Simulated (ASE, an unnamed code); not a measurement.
# Be(10-15) slab with N (117 atoms): cost and accuracy of settings, part 3 of 3

Aim: see how far forces and energy of Be(10-15) slab with N (117 atoms) move when the settings change, and what each change costs. A setting counts as converged where the r.m.s. difference of forces stays under 1 % of the r.m.s. force.

unnamed code; Kohn-Sham DFT, PBE+D4, PAW (set soft_2), plane waves.

The cell: 112 Be and 5 N. Beside vacuum, support functions can miss their usual error bounds without a warning.

So far. Step 8 (Functional RPBE+D4): Forces differ from the reference by 34 meV/Å r.m.s., 3.2 % of their size. Step 9 (Cutoff 500 eV): Forces differ from the reference by 0.13 meV/Å r.m.s., 0.013 % of their size, well within a tolerance of 1 %; the energy by -0.38 meV/atom.

**10. Isolated slab (cell lengthened by the program)**

Periodic images along the normal couple through the vacuum; this run cuts them off.

input.yaml

```yaml
crystal:
  lattice:
    - [9.144, 0.0, 0.0]
    - [-1.143, 10.52752, 0.0]
    - [0.0, 0.0, 22.371]
  atoms:
    [... the 117 atom lines of step 2 ...]
  periodic: [true, true, false]
kpoints:
  mp_grid: { grid: [2, 2, 1] }
hamiltonian:
  xc: pbe
  dispersion: d4
scf:
  occupations: { method: cold, width: 0.15 }
output:
  forces: true
  populations: intrinsic
  dos:
    method: { smearing: { sigma: 0.08 } }
    de: 0.1
    projected:
      site_lists: { Be: [Be], "N": ["N"], N_adsorbates: [112, 113, 114, 115, 116] }
  eigenvalues: true
  write_density: true
  write_potential: true
  volumetric_format: npy
```

Command:

```bash
> dft run input.yaml --threads 4 --pin off --max-ram 8192MiB --backend cpu --events-out ev --progress --plain --runs-dir out
```

Numbers of over 12 decimals in the logs are rounded to 6 here.

Log:

```text
Warning: crystal.periodic: the lattice vector that does not repeat stood 0.000° off the slab's normal, 22.371 Å along it as the deck builds it. The run solves the slab on a vector along the normal, 44.623 Å long, with every atom where it was (on the deck's vector they left 11.96 Å outside them, and the widest stretch free of ions among them is 0.69 Å). [...]
crystal.periodic: the lattice vector that does not repeat stood 0.000° off the slab's normal, 22.371 Å along it as the deck builds it. The run solves the slab on a vector along the normal, 44.623 Å long, with every atom where it was (on the deck's vector they left 11.96 Å outside them, [...]
[...]
Crystal: 117 atoms, lattice volume = 4295.609 Å³
Basis set: ecut = 420 eV, 83975 PW (Γ), exchange–correlation on 128×144×600 points (8 copies of the dense FFT grid, shifted against one another)
Bands: 242, of which v1, the nominal top of the filled ones, is band 125 counted from 1 (124 counted from 0)
Symmetry: 1 space group operations
[...]
k-points: 4
[...]
SCF iter   1: F=—  HF=-12289.574920 eV  |F-HF|=—  |Δ(HF+E_count)|=         —  Δρ=3.53e-3  dr2=9.34e0  ethr=1.77e-3  ⟨swp⟩=16.0  Hψ=10825  notcnv=0  defer=253
[...]
SCF iter   8: F=—  HF=-12289.305171 eV  |F-HF|=—  |Δ(HF+E_count)|=   3.85e-6  S|Δr|=    0.00e0  Δρ=1.85e-6  dr2=2.86e-7  ethr=1.06e-9  ⟨swp⟩=3.8  Hψ=1564  notcnv=0  defer=260
SCF iter   9: F=-12289.305173 eV  HF=-12289.305172 eV  |F-HF|=4.98e-7  |Δ(HF+E_count)|=   1.37e-6  S|Δr|=    0.00e0  Δρ=6.96e-7  dr2=4.51e-8  ethr=4.02e-11  ⟨swp⟩=51.5  Hψ=15189  notcnv=0
SCF 1 converged in 9 iterations: F = -12289.305173 eV  dr2 = 4.51e-8
[...]
SCF converged after 9 iterations
[...]
the last check of whether an eigenvalue changes by more than its tolerance under the output density was not made (no_room)
Free energy (F): -12289.305173 eV
[...]
Internal energy: -12289.291280 eV  (E = F + TS)
E sigma→0 (E₀):  -12289.300542 eV
Entropy (-TS):   -0.013893 eV (-0.119 meV/atom)
Fermi energy:    -5.202830 eV
[...]
Σ components = -12289.305173   (vs F -12289.305173, Δ=0.00e0)
--- Forces (eV/Å), atoms counted from 1 ---
  atom   1  Be     0.01502610    -0.83158508     0.55102016
  atom   2  Be     0.01492659    -0.10361440     0.61864803
  atom   3  Be     0.01855614    -0.14993582    -0.03604892
  atom   4  Be     0.01731795     0.13961819    -0.29900178
[...]
atom 117  N      0.11383547     1.09646250    -1.59952405
  max |Σ_I F_I| component: 4.88e-5 eV/Å
--- Band table (eV) ---
[...]
° read free of the cell's end (the report's vacuum.weakly_bound_levels)
  °? not known for the slab's own: over its row's bound_up_to_ev there, or no deeper under its free states than its continued_xc_part_ev in size
--- intrinsic populations: 117 sites ---
  site symbol       q [e]
     0     Be      1.8340
     1     Be      1.8380
     2     Be      1.8802
[...]
116      N      7.8802
  spilling = 0.000000 (of n_electrons = 249.000000)
```

Elapsed: 6.1 min, on 4 threads of Arm Neoverse V2, shared host; peak memory 7.4 GiB.

The program notes that it cut back its work space to fit the memory limit and it set the height of the cell itself.

Forces differ from the reference by 3.9 meV/Å r.m.s., 0.37 % of their size; the energy by +0.39 meV/atom. It took 3.0 times the reference's time (shared host, so rough).

Numbers from this run:

- free energy: -12289.3052 eV
- free energy per atom: -105.0368 eV/atom
- SCF cycles: 9
- r.m.s. force component: 1.056 eV/Å
- longest force: 12.75 eV/Å
- Fermi energy: -5.203 eV
- levels partly filled by over 2 per cent: 16
- potential 4.5 Å over the upper face: 5.747 eV
- potential 4.5 Å under the lower face: 4.659 eV

Length of the force by element and coordination:

```csv
element,coordination,atoms,mean length of the force (eV/Å),spread,least,most
Be,all,112,0.706,1.13,0.100,12.0
Be,7,10,0.792,0.173,0.575,1.06
Be,8,6,1.39,0.396,0.914,2.03
Be,9,13,0.594,0.43,0.100,1.44
Be,10,8,0.734,0.414,0.266,1.33
Be,11,10,1.72,3.44,0.263,12.0
Be,12,65,0.491,0.244,0.115,1.39
N,all,5,4.68,4.06,1.94,12.7
N,2,3,2.90,0.384,2.42,3.37
N,3,1,12.7,0,12.7,12.7
N,4,1,1.94,0,1.94,1.94
```

Intrinsic-atomic-orbital charges by element and coordination:

```csv
element,coordination,atoms,mean charge (e),spread,least,most
Be,all,112,0.128,0.0264,0.0713,0.239
Be,7,10,0.149,0.0156,0.121,0.169
Be,8,6,0.199,0.0238,0.167,0.239
Be,9,13,0.117,0.0199,0.0739,0.148
Be,10,8,0.137,0.0133,0.116,0.157
Be,11,10,0.118,0.0157,0.0908,0.142
Be,12,65,0.120,0.0183,0.0713,0.159
N,all,5,-2.86,0.0183,-2.88,-2.84
N,2,3,-2.85,0.003,-2.85,-2.84
N,3,1,-2.88,0,-2.88,-2.88
N,4,1,-2.88,0,-2.88,-2.88
```

By region:

```csv
region,atoms,mean length of the force (eV/Å),net charge (e)
slab,112,0.706,14.3
N adsorbates,5,4.67,-14.3
```

States in the cell by windows of 1 eV, zero at the Fermi level; the larger projections on atomic orbitals stand beside the total:

```csv
from (eV),to (eV),total,Be s,N adsorbates,N p
-16,-15,2.8,0.6,2.2,0.1
-15,-14,1.2,0.2,0.9,0.0
-14,-13,4.0,0.8,3.2,0.1
-13,-12,2.0,0.3,1.6,0.1
-12,-11,0.0,0.0,0.0,0.0
-11,-10,3.9,3.8,0.0,0.0
-10,-9,9.3,8.9,0.1,0.0
-9,-8,12.0,11.4,0.2,0.1
-8,-7,17.3,15.7,0.6,0.4
-7,-6,20.7,17.5,1.2,0.9
-6,-5,23.4,17.4,2.3,2.0
-5,-4,31.3,19.5,3.3,3.1
-4,-3,29.2,13.7,4.6,4.5
-3,-2,33.9,12.1,5.1,4.9
-2,-1,34.2,10.2,4.4,4.2
-1,0,24.3,6.8,2.8,2.7
0,1,20.4,6.1,1.6,1.5
1,2,20.9,5.6,1.1,1.0
2,3,34.9,11.5,0.9,0.9
3,4,37.0,7.8,0.5,0.5
4,5,34.9,6.6,0.4,0.4
```

The curve was stored every 0.100 eV, coarse against its broadening of 0.08 eV, so these counts are rough.

The levels nearest the highest filled one (over half full), pooled over k-points and spins:

```csv
level less the highest filled one (eV),occupation
-0.118,2.01
-0.0971,1.90
-0.0865,1.82
-0.0773,1.75
-0.0521,1.53
0,1.02
0.003,0.991
0.0061,0.96
0.0106,0.917
0.0409,0.645
0.0736,0.407
0.113,0.209
```

Planar average of the electrostatic potential energy along the normal, with the Fermi level as zero, after a running mean with a triangular window 4 Å wide at its base:

```csv
height (Å),potential energy (eV)
0.0,4.66
1.3,4.66
2.5,4.65
3.9,4.32
5.1,2.07
6.4,-3.16
7.6,-6.12
8.9,-6.81
10.1,-6.98
11.5,-6.95
12.6,-6.92
14.0,-6.48
15.3,-2.70
16.5,2.66
17.8,5.45
19.0,5.74
20.4,5.75
21.6,5.75
22.9,5.75
24.1,5.75
25.4,5.75
26.6,5.75
28.0,5.75
29.2,5.75
30.5,5.75
31.8,5.71
33.0,5.40
34.4,4.86
35.5,4.67
36.9,4.66
38.1,4.66
39.4,4.66
40.6,4.66
41.9,4.66
43.1,4.66
44.5,4.66
```

**11. The ladder side by side**

Each row is set against the plane-wave reference (Kohn-Sham DFT, PBE+D4, PAW (set soft_2), plane waves; r.m.s. force component 1.06 eV/Å). Energies are set beside the reference only for runs with its functional, potentials and electron count. Times are for 4 threads of Arm Neoverse V2, shared host. The reference's time includes the DOS and grids, which some other runs skip.

```csv
run,"Δ force, r.m.s. (meV/Å)",share of r.m.s. force (%),Δ energy (meV/atom),cycles,time,host memory (GiB)
reference,-,-,-,10,2.1 min,5.5
k-mesh 3×3×1,29.7,2.82,2.23,10,4.4 min,5.8
cutoff 200 eV,121,11.5,205,10,48 s,4.0
support functions high,0.153,0.0145,-0.445,23,9.3 min,6.8
Γ point alone,115,10.9,3.96,10,23 s,1.9
functional revPBE+D4,26.9,2.55,-,10,2 min,5.5
functional RPBE+D4,33.7,3.19,-,9,2 min,5.5
cutoff 500 eV,0.132,0.0125,-0.378,9,2.6 min,5.7
isolated slab (cell lengthened by the program),3.88,0.367,0.392,9,6.1 min,7.4
```

**12. The reference in detail**

The comparisons rest on this run, so its electronic structure is set out here.

Neighbours are counted within 2.73 Å (Be-Be), 1.98 Å (Be-N).

Length of the force by element and coordination:

```csv
element,coordination,atoms,mean length of the force (eV/Å),spread,least,most
Be,all,112,0.706,1.13,0.0999,12.0
Be,7,10,0.794,0.173,0.574,1.06
Be,8,6,1.38,0.396,0.911,2.02
Be,9,13,0.594,0.429,0.0999,1.44
Be,10,8,0.734,0.411,0.270,1.33
Be,11,10,1.72,3.44,0.264,12.0
Be,12,65,0.491,0.244,0.113,1.39
N,all,5,4.66,4.08,1.92,12.8
N,2,3,2.87,0.380,2.40,3.33
N,3,1,12.8,0,12.8,12.8
N,4,1,1.92,0,1.92,1.92
```

By region:

```csv
region,atoms,mean length of the force (eV/Å)
slab,112,0.705
N adsorbates,5,4.66
```

States in the cell by windows of 1 eV, zero at the Fermi level; the larger projections on atomic orbitals stand beside the total:

```csv
from (eV),to (eV),total,Be s,N adsorbates,N p
-10,-9,9.3,9.0,0.1,0.0
-9,-8,12.0,11.4,0.2,0.1
-8,-7,17.2,15.6,0.6,0.4
-7,-6,20.7,17.6,1.2,0.9
-6,-5,23.4,17.4,2.3,2.1
-5,-4,31.2,19.5,3.3,3.1
-4,-3,29.3,13.7,4.6,4.5
-3,-2,33.8,12.0,5.1,5.0
-2,-1,34.2,10.2,4.3,4.2
-1,0,24.3,6.8,2.8,2.7
0,1,20.4,6.1,1.6,1.5
1,2,20.9,5.6,1.1,1.0
2,3,34.8,11.5,0.9,0.8
3,4,36.9,7.8,0.5,0.5
4,5,34.0,6.6,0.4,0.4
```

Between -16 and -10 eV lie 14 more states.

The levels nearest the highest filled one (over half full), pooled over k-points and spins:

```csv
level less the highest filled one (eV),occupation
-0.118,2.02
-0.0963,1.9
-0.0867,1.83
-0.0719,1.72
-0.0521,1.55
0,1.03
0.0044,0.99
0.0056,0.979
0.0143,0.894
0.0408,0.657
0.0756,0.403
0.113,0.213
```

Planar average of the electrostatic potential energy along the normal, with the Fermi level as zero, after a running mean with a triangular window 4 Å wide at its base:

```csv
height (Å),potential energy (eV)
0.0,5.15
0.6,5.09
1.3,5.01
1.9,4.95
2.5,4.89
3.1,4.78
3.9,4.43
4.5,3.62
5.1,2.06
5.7,-0.18
6.4,-3.22
7.0,-5.06
7.6,-6.14
8.2,-6.60
8.9,-6.81
9.5,-6.92
10.1,-6.98
10.7,-6.98
11.5,-6.95
12.1,-6.93
12.7,-6.92
13.3,-6.89
14.0,-6.43
14.6,-5.26
15.2,-3.18
15.8,-0.42
16.6,2.75
17.2,4.43
17.7,5.22
18.3,5.45
19.1,5.46
19.7,5.41
20.3,5.35
20.9,5.29
21.6,5.22
22.2,5.16
```

Electrostatic potential energy in the ca plane at fractional y = 0.114, with atoms of Be and N within 0.2 Å of it. With pseudopotentials it is smooth inside the atoms' cores, unlike the true potential.

Ten even steps from '0' (-38 eV) to '9' (7 eV), each cell a mean:
```
87777874125776578887888877789999999999999999
98888887677750047875678888899999999999999999
99888888888730037864578888899999999999999999
98888887557762257876678877889999999999999999
87667874014777778888888766789999999999999999
87657873003788888888888754789999999999999999
88777885225776578887888766789999999999999999
98888888778751047876678888899999999999999999
99888888888740027875578888899999999999999999
98888887667862157876778877899999999999999999
87767874115787778888888755799999999999999999
87657872003788888888888744789999999999999999
88777885115776678887788766767999999999999999
98888887667751147875578888400599999999999999
99888888888730027864478888200399999999999999
88888887667751157876678888512699999999999999
87667874114776678888888877778999999999999999
87557873003788788888888766799999999999999999
88777885225775578888888877899999999999999999
98888887667751047887788888899999999999999999
99888888888740027876678888899999999999999999
98888887667862257887788888899999999999999999
87667874115787778888888766789999999999999999
87557872003788888888888765789999999999999999
```
Columns run along c (16.0 Å, from fractional 0.28 to 1.00 of the cell; values clipped at the 3rd and 97th percentile), rows up along a (9.1 Å). Atoms in or near the plane, at fractional coordinates: Be at (0.42, 0.51), Be at (0.50, 0.39), Be at (0.42, 0.77), Be at (0.50, 0.64), Be at (0.42, 0.01), Be at (0.50, 0.89), Be at (0.42, 0.26), Be at (0.50, 0.14), N at (0.73, 0.39).

Valence density in the ca plane at fractional y = 0.114, with atoms of Be and N within 0.2 Å of it. It is the smooth field of the valence electrons, not physical close to the nuclei.

Ten steps, logarithmic in the rise over the least value, from '0' (0.0 e/Å³) to '9' (3.4 e/Å³), each cell a mean:
```
34444444444444444444444443321000000000000000
34444444444443344444444443321000000000000000
33444444444443344444444444321000000000000000
33444444444444444444444444321000000000000000
34444444344444444444444444321000000000000000
34444444334444444444444444321000000000000000
34444444444444444444444444321000000000000000
33444444444444344444444454321000000000000000
33444444444443344444444444321000000000000000
34444444444444444444444444321100000000000000
34444444444444444444444444432100000000000000
34444444334444444444444444554310000000000000
34444444444444444444444445677531000000000000
34444444444444344444444456899752000000000000
33444444444443344444444456899852000000000000
34444444444444444444444446799742000000000000
34444444344444444444444445666531000000000000
34444444334444444444444444444210000000000000
34444444444444444444444444332100000000000000
34444444444444344444444444321000000000000000
33444444444443344444444444321000000000000000
34444444444444444444444444321000000000000000
34444444344444444444444444321000000000000000
34444444334444444444444443321000000000000000
```
Columns run along c (16.0 Å, from fractional 0.28 to 1.00 of the cell), rows up along a (9.1 Å). Atoms in or near the plane, at fractional coordinates: Be at (0.42, 0.51), Be at (0.50, 0.39), Be at (0.42, 0.77), Be at (0.50, 0.64), Be at (0.42, 0.01), Be at (0.50, 0.89), Be at (0.42, 0.26), Be at (0.50, 0.14), N at (0.73, 0.39).

The potential slopes across the vacuum by 0.099 eV/Å: the slab bears a dipole, and with periodic images along the normal there is no flat vacuum level to read.

**13. Structure statistics**

Bonds and neighbours are counted at the geometry of the runs.

Normalised to the volume that the atoms fill. Pair distribution functions g(r), in bins of 0.1 Å:

```csv
r (Å),total,Be-Be,Be-N,N-N
1.15,0.00,0.00,0.00,0.00
1.25,0.09,0.00,1.04,0.00
1.35,0.00,0.00,0.00,0.00
1.45,0.00,0.00,0.00,0.00
1.55,0.00,0.00,0.00,0.00
1.65,0.25,0.00,3.06,0.00
1.75,0.23,0.00,2.76,0.00
1.85,0.04,0.00,0.48,0.00
1.95,0.04,0.00,0.43,0.00
2.05,0.03,0.00,0.39,0.00
2.15,2.54,2.67,1.09,0.00
2.25,10.90,11.90,0.00,0.00
2.35,2.90,3.11,0.60,0.00
2.45,0.02,0.03,0.00,0.00
2.55,0.08,0.00,1.03,0.00
2.65,0.02,0.00,0.25,0.00
2.75,0.02,0.00,0.23,0.00
2.85,0.03,0.00,0.41,0.00
2.95,0.00,0.00,0.00,0.00
3.05,0.12,0.08,0.55,0.00
3.15,2.21,2.29,1.36,0.00
3.25,1.65,1.73,0.80,0.00
3.35,0.04,0.01,0.30,0.00
3.45,0.09,0.03,0.72,6.30
3.55,0.58,0.56,0.82,0.00
3.65,0.38,0.25,1.66,5.79
3.75,0.06,0.02,0.48,0.00
3.85,1.58,1.64,0.80,5.07
3.95,5.63,6.07,0.65,4.81
4.05,0.68,0.64,1.14,0.00
4.15,0.32,0.32,0.30,0.00
4.25,2.66,2.88,0.28,0.00
4.35,0.41,0.42,0.27,0.00
4.45,0.12,0.10,0.26,3.80
4.55,1.47,1.57,0.41,0.00
4.65,0.54,0.53,0.70,0.00
4.75,0.05,0.01,0.38,6.74
4.85,0.05,0.00,0.58,0.00
4.95,0.09,0.05,0.55,0.00
5.05,1.94,2.05,0.60,6.02
5.15,1.17,1.13,1.60,0.00
5.25,0.32,0.29,0.56,0.00
5.35,1.73,1.81,0.71,2.63
5.45,0.39,0.35,0.80,2.58
```

Bonds by pair of elements; cutoffs follow the first minimum of g(r), held within bounds set by covalent radii, and pairs that aren't listed don't count as bonded:

```csv
pair A-B,cutoff (Å),bonds,mean length (Å),spread (Å),shortest (Å),B about A,A about B
Be-Be,2.73,596,2.26,0.051,2.13,10.6,10.6
Be-N,1.98,13,1.71,0.152,1.28,0.116,2.6
```

How many atoms have how many bonded neighbours:

```csv
element,mean,2,3,4,7,8,9,10,11,12
Be,10.8,0,0,0,10,6,13,8,10,65
N,2.6,3,1,1,0,0,0,0,0,0
```

Bond angles, per cent of each kind in bins of 5°:

```csv
angle (°),Be-N-Be
75–80,41.7
80–85,0.0
85–90,25.0
90–95,0.0
95–100,16.7
100–105,0.0
105–110,0.0
110–115,0.0
115–120,0.0
120–125,0.0
125–130,16.7
```

Bond angles (no mean is given where the spread exceeds 20°):

```csv
angle,count,mean (°),spread (°)
Be-N-Be,12,91.5,18
```

Bond length by coordination (bonds to H left out):

```csv
element,coordination,atoms,mean bond length (Å)
Be,7,10,2.26
Be,8,6,2.19
Be,9,13,2.27
Be,10,8,2.25
Be,11,10,2.24
Be,12,65,2.26
N,2,3,1.73
N,3,1,1.61
N,4,1,1.76
```

Counting bonds as in the table, 58 % of Be atoms have 12 and 60 % of N atoms have 2 bonded neighbours.

A closer look about Be63, which has 11 bonded neighbours where the commonest count for Be is 12: 12 atoms, nearest first, numbered in the order of the input, with positions taken from that point.

```csv
atom,x,y,z,distance (Å),bonds,Fx,Fy,Fz (eV/Å)
Be63,0.00,0.00,0.00,0.00,11,-0.01,0.21,-0.20
Be86,1.14,-1.18,-1.44,2.19,7,0.16,-0.28,0.48
Be58,-1.15,-1.24,-1.48,2.25,7,0.06,-0.03,0.66
Be96,1.13,0.01,1.94,2.25,12,0.09,0.02,-0.18
Be66,-0.01,1.89,1.25,2.27,12,0.13,-0.18,-0.23
Be68,-1.15,0.01,1.96,2.27,12,0.14,-0.16,-0.68
Be35,-2.28,0.04,-0.03,2.28,11,0.12,-0.04,-0.32
Be65,-1.13,-1.88,0.68,2.29,12,0.07,0.35,-0.20
Be93,1.22,-1.84,0.69,2.31,12,-0.43,0.10,-0.11
Be91,2.32,0.04,0.01,2.33,11,-0.24,-0.09,-0.07
Be33,-1.15,1.92,-0.65,2.33,9,0.11,-0.25,-0.36
Be61,1.22,1.90,-0.64,2.35,9,-0.47,-0.18,-0.37
```

The column of bonds counts only the pairs Be-Be within 2.73 Å, Be-N within 1.98 Å; other neighbours, such as metal atoms beside each other in a compound, aren't counted, and periodic images can show an atom twice.

**14. Results**

| Quantity | Value |
| --- | --- |
| free energy per atom | -105.0372 eV/atom |
| r.m.s. force component | 1.056 eV/Å |
| wall time of the 9 DFT runs | 30 min |

In words: Tightening the reference moves its forces by 0.013 % with a cutoff of 500 eV, 2.8 % with the k-mesh 3×3×1 and 0.37 % with cutting off the images along the normal, so it isn't converged in k-sampling. Of the other numerical variants, support functions high (0.015 %) stays within 1 % of the reference; Γ point alone (11 %) and cutoff 200 eV (11 %) lie over 1 %. Among the changes of functional, dispersion, potentials or spin set against this reference, functional RPBE+D4 moves the forces most, by 34 meV/Å r.m.s. (3.2 %). At 117 atoms the run with support functions high takes roughly 4.5 times the time of plane waves (whose run also made extra analyses, so the like-for-like ratio is larger), in 23 SCF cycles against 10. Differences between support functions and plane waves include what basis error the plane-wave run still has.

In the run with isolated slab (cell lengthened by the program): the potential stands 5.75 eV above the Fermi level over the upper face and 4.66 eV under the lower one: the slab bears a dipole, and each value reads the work function of its face. In the reference run: 16 levels are partly filled, by over 2 % (on the run's k-points): at this level the cell shows no clear gap. Levels of broken or missing bonds inside a gap of the host would look the same. Counting bonds as in the table, 58 % of Be atoms have 12 and 60 % of N atoms have 2 bonded neighbours.

What to keep in mind: The geometry was built by rule, was displaced at random and isn't relaxed at this level: its force components are 1.1 eV/Å r.m.s. The slab bears a dipole and has periodic images along its normal, so a spurious field crosses the vacuum.

[Logs are printed without paths, hosts, clocks, repeated set-up lines and the standing remarks that a program may print on its own settings, such as how far it seeks lower states.]

[Hosts, paths, dates, database ids (printed as entryN), source tags and the programs' standing remarks are cut or masked in the printed files.]
